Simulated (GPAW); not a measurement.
# 1T-SnBr2 monolayer: dipole along the normal against field, fitted and tested on a withheld row

System: 1T-SnBr2 monolayer, 2 Br and 1 Sn in the cell. Cell as run: a = 4.395, b = 4.395, c = 21.315 Å, angles 90.0, 90.0, 120.0°, 3 atoms. From the study “Screening of a field by 1T-SnBr2 monolayer”.

Method: GPAW, PAW setups; layer in a repeated cell with vacuum, relaxation of atoms and in-plane cell; induced dipole against applied field (GPAW 26.7.0). Settings shared by all rows: cutoff 400 eV. The levels nearest the Fermi level on the mesh lie 2.16 eV apart, so the slab is gapped there: the smearing puts the Fermi level inside the gap, and from either face the ionisation energy is the work function plus 1.2 eV. Both are Kohn-Sham levels on the mesh, and semilocal gaps are too small, so the affinity tends to come out too large and the ionisation energy too small. The layer's cell and atoms come from the relaxation; spin-orbit coupling and temperature are left out.

The table, with one value held back:

| field (V/Å) | dipole along the normal (e·Å) |
| --- | --- |
| -0.2 | -0.0878 |
| -0.1 | -0.0439 |
| -0.05 | ? |
| 0 | -0.0006 |
| 0.05 | 0.0219 |
| 0.1 | 0.0439 |
| 0.2 | 0.0878 |
| 0.3 | 0.1317 |

**Question.** Fit the rows given and predict the dipole along the normal at field = -0.05 V/Å.

**Law.** In a weak field the induced dipole is proportional to the field, so the points should lie on a straight line whose intercept is the permanent dipole. In symbols, p = c0 + c1 F, with dipole along the normal in e·Å.

**Fit.** Least squares on 7 rows: the means are 0.05 for F and 0.0218571 for the value; the sums about the means are Sxx = 0.175 and Sxy = 0.076855. So c1 = Sxy/Sxx = 0.439171 and c0 = 0.0218571 − c1 × 0.05 = -1.0143e-4.

| field (V/Å) | computed | fit | computed − fit |
| --- | --- | --- | --- |
| -0.2 | -0.0878 | -0.08794 | 0.00014 |
| -0.1 | -0.0439 | -0.04402 | 0.00012 |
| 0 | -0.0006 | -0.00010 | -0.00050 |
| 0.05 | 0.0219 | 0.02186 | 0.00004 |
| 0.1 | 0.0439 | 0.04382 | 0.00008 |
| 0.2 | 0.0878 | 0.08773 | 0.00007 |
| 0.3 | 0.1317 | 0.13165 | 0.00005 |

The slope, 0.439 e Å²/V, is the response of the cell; times 14.40 eV Å it is a polarisability volume α of 6.32 Å³. Over the cell's area of 16.73 Å², 4πα/A = 4.75 Å, which in a slab model is d (1 − 1/ε).

**Prediction.** At field = -0.05 V/Å the law predicts -0.02206 e·Å. The computed value is -0.0219 e·Å, 0.00016 above the prediction. The row lies between fitted rows, so this is an interpolation. The miss is smaller than the rms residual of the fit, 0.00021.

Wall times in the study that this comes from, which may hold more runs than are used here (GPAW, whole script, PBE, SnBr2, 3 atoms, k-mesh 9×9, cutoff 400 eV): 8 runs, 22 to 67 s each, on 1 thread of AMD EPYC 9B14 (Zen 4), shared host.

[Hosts, paths, dates, database ids (printed as entryN), source tags and the programs' standing remarks are cut or masked in the printed files.]
